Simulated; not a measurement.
# Simulated STM of Ga2S2, 2 layers, AA', part 3 of 4

Aim: Tersoff-Hamann images and vacuum spectra of Ga2S2, 2 layers, AA'.

Plane-wave DFT, PBE-D4, built-in PAW (the session's first sound run).

So far, ionisation energy, upper face (eV): step 3 (images and spectra) 5.93.

## Step 4: Another functional: hamiltonian.xc = "rpbe"

This step: plane-wave DFT, RPBE, built-in PAW; Tersoff-Hamann images, but for the change named below.

The geometry is kept and the functional is RPBE; other changes against the main runs: but for the change named below files and no dispersion term, which doesn't act on the electrons.

Contents of input.yaml:

```yaml
crystal:
  lattice:
    - [3.5804776863, 0.0, 0.0]
    - [-1.7902388431, 3.100784634, 0.0]
    - [0.0, 0.0, 29.2802266515]
  atoms:
    - { symbol: S, position: [0.3333333333, 0.6666666667, 0.2902982993] }
    - { symbol: Ga, position: [0.0, 0.0, 0.327667363] }
    - { symbol: Ga, position: [0.0, 0.0, 0.41105609] }
    - { symbol: S, position: [0.3333333333, 0.6666666667, 0.4482286472] }
    - { symbol: S, position: [0.0, 0.0, 0.5517713528] }
    - { symbol: Ga, position: [0.3333333333, 0.6666666667, 0.58894391] }
    - { symbol: Ga, position: [0.3333333333, 0.6666666667, 0.672332637] }
    - { symbol: S, position: [0.0, 0.0, 0.7097017007] }
kpoints:
  mp_grid: { grid: [18, 18, 1] }
hamiltonian:
  xc: rpbe
scf:
  occupations: { method: fermi_dirac, width: 0.05 }
  convergence: { dr2_threshold: 1.0e-09 }
  n_extra_bands: 15
efield:
  axis: 3
  dipole_correction: true
  ramp_position: 0.97
  ramp_width: 0.06
output:
  band_densities: [{ e_range: [-1.5, 0] }, { e_range: [0, 1.5] }]
  write_potential: true
  write_density: true
  volumetric_format: npy
```

Run with:

```sh
$ dft run input.yaml --threads 4 --pin off --max-ram 6144MiB --backend cpu --events-out ev --progress --plain --runs-dir out
```

Numbers of over 12 decimals in the logs are rounded to 6 here.

Output:

```text
[...]
Crystal: 8 atoms, lattice volume = 325.078 Å³
Basis set: ecut = 420 eV, 6271 PW (Γ)
Bands: 53, of which v1, the nominal top of the filled ones, is band 38 counted from 1 (37 counted from 0)
Symmetry: 6 space group operations
k-points: 37 of 324 (time reversal used)
[...]
SCF iter   1: F=—  HF=-18781.736517 eV  |F-HF|=—  |Δ(HF+E_count)|=         —  Δρ=2.29e-3  dr2=3.61e-2  ethr=1.77e-3  p=0.000 e·Å  D=7.93e-14 V/Å  ΔV_dip=-0.00 eV  dr2_dipole=3.16e-9  V_vac-E_F(+/−)=4.97/4.97 eV  ⟨swp⟩=6.9  Hψ=8678  notcnv=0  defer=61
[...]
SCF iter  10: F=-18781.728108 eV  HF=-18781.728108 eV  |F-HF|=3.64e-11  |Δ(HF+E_count)|=   3.89e-9  Δρ=1.56e-7  dr2=8.14e-11  ethr=1.32e-12  p=-0.000 e·Å  D=-2.94e-7 V/Å  ΔV_dip=0.00 eV  dr2_dipole=5.97e-12  V_vac-E_F(+/−)=4.77/4.77 eV  ⟨swp⟩=13.4  Hψ=8619  notcnv=0
SCF 1 converged in 10 iterations: F = -18781.728108 eV  dr2 = 8.14e-11
[...]
SCF converged after 10 iterations
Free energy (F): -18781.728108 eV
[...]
Internal energy: -18781.728108 eV  (E = F + TS)
E sigma→0 (E₀):  -18781.728108 eV
Fermi energy:    1.553689 eV
Dipole field:    D = 0.000002 V/Å  (p = 0.000004 e·Å, saw-weighted, corrected)
Work function:   Φ+ = 4.7732 eV   Φ− = 4.7733 eV
[...]
--- Band table (eV; the first three rows and the last of 37) ---
  k-point 0: bands = [... 34 lower, -0.5770, -0.5770, -0.2811, 0.4399, 2.7945, 3.1605, 3.8654, 3.9937, ... 11 higher]
  k-point 1: bands = [... 34 lower, -0.6551, -0.6211, -0.1915, 0.4570, 2.9966, 3.3241, 4.0571, 4.1828, ... 11 higher]
  k-point 2: bands = [... 34 lower, -0.7851, -0.7437, -0.1023, 0.4580, 3.4203, 3.6612, 4.3469, 4.4699, ... 11 higher]
  k-point 36: bands = [... 34 lower, -1.5489, -1.5489, -1.1311, -1.1311, 2.7631, 3.0389, 4.1147, 4.1147, ... 11 higher]
--- Band densities, each state counted as filled ---
  window                                       electrons  max residual (eV)  cut levels
  e_range: [-1.5, 0]                            0.524691             4.2e-6           0
  e_range: [0, 1.5]                             1.049383             2.0e-4           0
```

Elapsed: 17 s, on 4 threads of Arm Neoverse V2, shared host; peak memory 1.1 GiB.

Numbers from this step:

```yaml
gap_on_the_k_mesh: 2.134 eV
dipole_along_the_normal: 4.10e-6 e·Å
decay_constant_at_minus_1p5_v: 1.245 Å⁻¹
decay_constant_at_plus_1p5_v: 1.093 Å⁻¹
ionisation_energy_upper_face: 5.864 eV
electron_affinity_upper_face: 3.730 eV
```

Tip height over the top atom over a1 and a2. Constant current at the density 1.008e-04 e/Å^3, sample bias -1.5 V.

Values in Å, 12 rows by 16 columns, each cell a mean:
```
2.73 2.71 2.67 2.61 2.53 2.45 2.36 2.31 2.32 2.38 2.48 2.56 2.63 2.68 2.72 2.73
2.69 2.65 2.60 2.53 2.44 2.36 2.28 2.27 2.33 2.41 2.51 2.57 2.64 2.68 2.70 2.70
2.61 2.57 2.50 2.43 2.33 2.26 2.22 2.25 2.34 2.42 2.50 2.56 2.61 2.64 2.65 2.64
2.50 2.45 2.38 2.31 2.23 2.19 2.20 2.25 2.33 2.40 2.47 2.52 2.55 2.57 2.56 2.55
2.39 2.34 2.28 2.24 2.21 2.20 2.23 2.26 2.32 2.37 2.42 2.45 2.47 2.47 2.46 2.43
2.31 2.30 2.30 2.29 2.29 2.29 2.29 2.30 2.31 2.33 2.35 2.36 2.36 2.36 2.35 2.33
2.35 2.38 2.40 2.41 2.40 2.39 2.37 2.34 2.31 2.29 2.27 2.26 2.27 2.28 2.30 2.32
2.46 2.49 2.51 2.52 2.50 2.48 2.43 2.38 2.31 2.26 2.22 2.22 2.25 2.30 2.36 2.41
2.58 2.60 2.61 2.60 2.57 2.53 2.47 2.40 2.32 2.26 2.23 2.25 2.33 2.40 2.48 2.53
2.66 2.68 2.67 2.65 2.61 2.56 2.48 2.41 2.32 2.27 2.28 2.34 2.43 2.51 2.58 2.63
2.72 2.72 2.70 2.67 2.62 2.55 2.46 2.39 2.31 2.30 2.36 2.43 2.53 2.59 2.66 2.69
2.74 2.73 2.70 2.66 2.59 2.52 2.42 2.35 2.31 2.34 2.43 2.51 2.60 2.65 2.71 2.73
```
Columns: a1 from 0 to 0.958; rows upwards: a2 from 0 to 0.958.

Tip height over the top atom over a1 and a2. Constant current at the density 1.142e-04 e/Å^3, sample bias +1.5 V.

Ten even steps from '_' (2.36 Å) to '@' (2.67 Å):
```
@@@@@@%%####**==--::::....::::--==**####%%@@@@@@
@@@@%%%%##**++==--::......::--==++**##%%%%@@@@@@
@@%%%%##**++==--::........::--==++**##%%%%@@@@@@
%%####**++==--::..........::--==++**####%%%%%%%%
####**++==--::....____....::--==++**######%%%%##
****++==--::....______....::--==++****##########
++====--::....________....::--====++************
==----::....__________....::----====++++++++++==
--::::....____________....::::----============--
::::......__________......::::::--------------::
............................::::::::::::::::::::
................................................
..::::::::::::::::::::............____..........
::::--------------::::::....______________....::
----============----::::....____________....::::
====++++++++++====----::....__________....::----
++************++====--::..____________..::--====
**##########****++==--::..__________..::--==++**
####%%%%######**++==--::....____....::--==++**##
%%%%%%%%%%####**++==--::....__....::--==++**####
@@@@@@@@%%%%##**++==--::........::--==++**##%%%%
@@@@@@@@%%%%##**++==--::......::--==++**##%%%%@@
@@@@@@@@%%####**==--::::....::::--==**####%%@@@@
@@@@@@@@%%##**++==--::......::--==++**##%%@@@@@@
```
Columns: a1 from 0 to 0.958; rows upwards: a2 from 0 to 0.958.

The gap is 2.13 eV, with the valence edge 5.86 eV and the conduction edge 3.73 eV under the upper vacuum level.

## Step 5: Another functional: hamiltonian.xc = "lda"

This step: plane-wave DFT, LDA, built-in PAW; Tersoff-Hamann images, but for the change named below.

The geometry is kept and the functional is LDA; other changes against the main runs: but for the change named below files and no dispersion term, which doesn't act on the electrons.

input.yaml, as its differences from that of step 4:

```diff
@@ -17,3 +17,3 @@
 hamiltonian:
-  xc: rpbe
+  xc: lda
 scf:
```

Output:

```text
[...]
Crystal: 8 atoms, lattice volume = 325.078 Å³
Basis set: ecut = 420 eV, 6271 PW (Γ)
Bands: 53, of which v1, the nominal top of the filled ones, is band 38 counted from 1 (37 counted from 0)
Symmetry: 6 space group operations
k-points: 37 of 324 (time reversal used)
[...]
SCF iter   1: F=—  HF=-18311.152447 eV  |F-HF|=—  |Δ(HF+E_count)|=         —  Δρ=5.41e-3  dr2=1.72e-1  ethr=1.77e-3  p=0.000 e·Å  D=7.93e-14 V/Å  ΔV_dip=-0.00 eV  dr2_dipole=6.61e-9  V_vac-E_F(+/−)=5.39/5.39 eV  ⟨swp⟩=6.9  Hψ=8518  notcnv=0  defer=88
[...]
SCF iter  10: F=-18311.113178 eV  HF=-18311.113178 eV  |F-HF|=5.97e-10  |Δ(HF+E_count)|=   2.37e-8  Δρ=4.49e-7  dr2=9.79e-10  ethr=1.32e-12  p=0.000 e·Å  D=1.56e-6 V/Å  ΔV_dip=-0.00 eV  dr2_dipole=1.85e-10  V_vac-E_F(+/−)=5.13/5.13 eV  ⟨swp⟩=12.8  Hψ=8938  notcnv=0
SCF 1 converged in 10 iterations: F = -18311.113178 eV  dr2 = 9.79e-10
[...]
SCF converged after 10 iterations
Free energy (F): -18311.113178 eV
[...]
Internal energy: -18311.113178 eV  (E = F + TS)
E sigma→0 (E₀):  -18311.113178 eV
Fermi energy:    1.141966 eV
Dipole field:    D = -0.000013 V/Å  (p = -0.000023 e·Å, saw-weighted, corrected)
Work function:   Φ+ = 5.1295 eV   Φ− = 5.1291 eV
[...]
--- Band table (eV; the first three rows and the last of 37) ---
  k-point 0: bands = [... 34 lower, -0.8647, -0.8647, -0.6698, 0.1167, 2.1592, 2.5768, 3.2587, 3.3888, ... 11 higher]
  k-point 1: bands = [... 34 lower, -0.9519, -0.9098, -0.5524, 0.1417, 2.3818, 2.7523, 3.4630, 3.5897, ... 11 higher]
  k-point 2: bands = [... 34 lower, -1.0854, -1.0352, -0.4527, 0.1512, 2.8380, 3.1103, 3.7907, 3.9190, ... 11 higher]
  k-point 36: bands = [... 34 lower, -1.8678, -1.8678, -1.4707, -1.4707, 2.2687, 2.5822, 3.5823, 3.5823, ... 11 higher]
--- Band densities, each state counted as filled ---
  window                                       electrons  max residual (eV)  cut levels
  e_range: [-1.5, 0]                            0.746914             3.4e-6           0
  e_range: [0, 1.5]                             1.518519             4.3e-4           0
```

Elapsed: 18 s, on 4 threads; peak memory 1.1 GiB; 69 s of CPU time.

Numbers from this step:

| Property | Result |
| --- | --- |
| gap on the k-mesh | 1.933 eV |
| dipole along the normal | -2.29e-5 e·Å |
| decay constant at -1.5 V | 1.296 Å⁻¹ |
| decay constant at +1.5 V | 1.181 Å⁻¹ |
| ionisation energy, upper face | 6.117 eV |
| electron affinity, upper face | 4.184 eV |

Tip height over the top atom over a1 and a2. Constant current at the density 1.183e-04 e/Å^3, sample bias -1.5 V.

Ten even steps from '0' (2.16 Å) to '9' (2.75 Å):
```
999987654322223456789999
999877654322234567789999
998876543211234567889999
887765432111234567788999
877654321111234567788888
766543210001234566777877
655432100001234556677776
544321000001234455666665
433211000011233445555554
322111000111223344444443
222111111112223333333333
222222222222222222222222
223333333322222222222222
334444444333221111111223
445555554433221111112233
556666655443221101122344
667777665543221111223455
777877766543221112234566
888888776543221122345677
899988776543221223456778
999998876543222234567889
999998776543222345677899
999998765433223345678999
999988765432223456788999
```
Columns: a1 from 0 to 0.958; rows upwards: a2 from 0 to 0.958.

Tip height over the top atom over a1 and a2. Constant current at the density 1.509e-04 e/Å^3, sample bias +1.5 V.

Ten even steps from '_' (2.36 Å) to '@' (2.63 Å):
```
@@@@@@%%%%##**++==--::::::::--==++**##%%%%@@@@@@
@@@@%%%%##**++==--::::::::::--==++**##%%%%@@@@@@
@@%%%%##**++==--::::....::::--==++**##%%%%@@@@@@
%%%%##**++==--::..........::--==++**##%%%%%%%%%%
####**++==--::....____....::--==++**####%%%%%%%%
****++==--::....______....::--==++****##########
**++==--::....________....::--==++******####****
++==--::....__________....::--==++++**********++
==--::::..____________..::::--====++++++++++++==
--::::....__________....::::--======++++++======
--::::................::::------============----
::::::::..........::::::::----------==----------
--::::::::::::::::::::--------------------------
------------------------------------------------
======================------------------------==
++++++++++++++++++======------------------======
****************++++====----------------====++++
**##########******++++====----------====++++****
##%%%%%%%%####****++++==------------==++++****##
%%%%%%%%%%%%####**++++==----------==++++**####%%
@@@@@@@@%%%%####**++====--------====++**####%%%%
@@@@@@@@%%%%##****++==----------==++****##%%%%@@
@@@@@@@@%%%%##**++====--------====++**##%%%%@@@@
@@@@@@@@%%##****++==----::----==++****##%%@@@@@@
```
Columns: a1 from 0 to 0.958; rows upwards: a2 from 0 to 0.958.

The gap is 1.93 eV, with the valence edge 6.12 eV and the conduction edge 4.18 eV under the upper vacuum level.

## Step 6: Another functional: hamiltonian.xc = "hse06"

This step: plane-wave DFT, HSE06, built-in PAW; Tersoff-Hamann images, but for the change named below.

The geometry is kept and the functional is HSE06; other changes against the main runs: but for the change named below files, k-mesh 18×18×1 → 9×9×1 and no dispersion term, which doesn't act on the electrons.

input.yaml, as its differences from that of step 5:

```diff
@@ -15,5 +15,5 @@
 kpoints:
-  mp_grid: { grid: [18, 18, 1] }
+  mp_grid: { grid: [9, 9, 1] }
 hamiltonian:
-  xc: lda
+  xc: hse06
 scf:
```

Output:

```text
[...]
Crystal: 8 atoms, lattice volume = 325.078 Å³
Basis set: ecut = 420 eV, 6271 PW (Γ)
Bands: 53, of which v1, the nominal top of the filled ones, is band 38 counted from 1 (37 counted from 0)
Symmetry: 6 space group operations
k-points: 12 of 81 (time reversal used)
[...]
k-point 11: bands = [... 34 lower, -2.4209, -2.4209, -1.8797, -1.8797, 2.7490, 3.0503, 4.4887, 4.4887, ... 11 higher]
--- Band densities, each state counted as filled ---
  window                                       electrons  max residual (eV)  cut levels
  e_range: [-1.5, 0]                            0.172840             2.3e-4           0
  e_range: [0, 1.5]                             0.148148             1.3e-4           0
[key lines of the parts left out:]
Free energy (F): -18749.879432 eV
Fermi energy:    1.231056 eV
Dipole field:    D = 0.000001 V/Å  (p = 0.000002 e·Å, saw-weighted, corrected)
Work function:   Φ+ = 5.1105 eV   Φ− = 5.1105 eV
```

It took 2 min on 4 threads; peak memory 5.1 GiB; 7.7 min of CPU time.

The gap is 2.80 eV, with the valence edge 6.52 eV and the conduction edge 3.71 eV under the upper vacuum level.

## Step 7: A changed input

This step: plane-wave DFT, PBE-D4, built-in PAW; Tersoff-Hamann images.

A run with a changed input: it repeats the earlier run that gave the images with kpoints.mp_grid.grid from [18, 18, 1] to [5, 5, 1]; its output block differs too.

input.yaml, as its differences from that of step 6:

```diff
@@ -15,5 +15,6 @@
 kpoints:
-  mp_grid: { grid: [9, 9, 1] }
+  mp_grid: { grid: [5, 5, 1] }
 hamiltonian:
-  xc: hse06
+  xc: pbe
+  dispersion: d4
 scf:
```

Output:

```text
[...]
Crystal: 8 atoms, lattice volume = 325.078 Å³
Basis set: ecut = 420 eV, 6271 PW (Γ)
Bands: 53, of which v1, the nominal top of the filled ones, is band 38 counted from 1 (37 counted from 0)
Symmetry: 6 space group operations
k-points: 5 of 25 (time reversal used)
[...]
SCF iter   1: F=—  HF=-18748.107012 eV  |F-HF|=—  |Δ(HF+E_count)|=         —  Δρ=1.19e-3  dr2=3.48e-2  ethr=1.77e-3  p=0.000 e·Å  D=7.93e-14 V/Å  ΔV_dip=-0.00 eV  dr2_dipole=1.49e-7  V_vac-E_F(+/−)=5.14/5.14 eV  ⟨swp⟩=6.6  Hψ=1114  notcnv=0  defer=11
[...]
SCF iter  10: F=-18748.099687 eV  HF=-18748.099687 eV  |F-HF|=1.12e-9  |Δ(HF+E_count)|=   1.76e-9  Δρ=5.08e-7  dr2=8.51e-10  ethr=1.32e-12  p=0.000 e·Å  D=9.36e-7 V/Å  ΔV_dip=-0.00 eV  dr2_dipole=6.31e-11  V_vac-E_F(+/−)=4.92/4.92 eV  ⟨swp⟩=11.8  Hψ=1076  notcnv=0
SCF 1 converged in 10 iterations: F = -18748.099687 eV  dr2 = 8.51e-10
[...]
SCF converged after 10 iterations
Free energy (F): -18748.099687 eV
[...]
Internal energy: -18748.099687 eV  (E = F + TS)
E sigma→0 (E₀):  -18748.099687 eV
Fermi energy:    1.390644 eV
Dipole field:    D = -0.000007 V/Å  (p = -0.000013 e·Å, saw-weighted, corrected)
Work function:   Φ+ = 4.9178 eV   Φ− = 4.9176 eV
[...]
--- Band table (eV; the first three rows and the last of 5) ---
  k-point 0: bands = [... 34 lower, -0.6471, -0.6471, -0.3955, 0.3532, 2.5950, 2.9824, 3.6803, 3.8091, ... 11 higher]
  k-point 1: bands = [... 34 lower, -1.1721, -1.1136, -0.1305, 0.2458, 3.5869, 3.6777, 3.7262, 3.8407, ... 11 higher]
  k-point 2: bands = [... 34 lower, -1.7260, -1.7035, -0.9246, -0.7080, 2.4924, 2.7702, 2.8860, 3.1765, ... 11 higher]
  k-point 4: bands = [... 34 lower, -1.7137, -1.5917, -1.2574, -1.0493, 2.9206, 3.0367, 3.5826, 3.8622, ... 11 higher]
--- Band densities, each state counted as filled ---
  window                                       electrons  max residual (eV)  cut levels
  e_range: [-1.5, 0]                            0.560000             3.2e-6           0
  e_range: [0, 1.5]                             1.520000             2.3e-4           0
```

Elapsed: 2.6 s, on 4 threads; peak memory 0.66 GiB; 9.6 s of CPU time.

```tsv
quantity	this run	earlier run	difference
ionisation energy, upper face (eV)	5.955	5.931	0.024
electron affinity, upper face (eV)	3.816	3.875	-0.059
gap on the k-mesh (eV)	2.139	2.056	0.083
decay constant at -1.5 V (Å⁻¹)	1.258	1.255	0.0036
corrugation at -1.5 V, setpoint from 2.5 Å (Å)	0.5417	0.5518	-0.010
decay constant at +1.5 V (Å⁻¹)	1.120	1.130	-0.011
corrugation at +1.5 V, setpoint from 2.5 Å (Å)	0.2802	0.3036	-0.023
```

What moves beyond 0.01 in its unit (for the dipole 0.5 % and 5e-5 e·Å, for corrugations under 0.1 Å a tenth of their size): gap on the k-mesh (+0.083 eV), electron affinity, upper face (-0.0593 eV), ionisation energy, upper face (+0.0238 eV), corrugation at +1.5 V, setpoint from 2.5 Å (-0.0234 Å) and decay constant at +1.5 V (-0.0107 Å⁻¹), among others.

The change shows in the results, which are not taken further.

(Part 3 of 4 ends here.)

[Logs are printed without paths, hosts, clocks, repeated set-up lines and the standing remarks that a program may print on its own settings, such as how far it seeks lower states.]

[Hosts, paths, dates, database ids (printed as entryN), source tags and the programs' standing remarks are cut or masked in the printed files.]
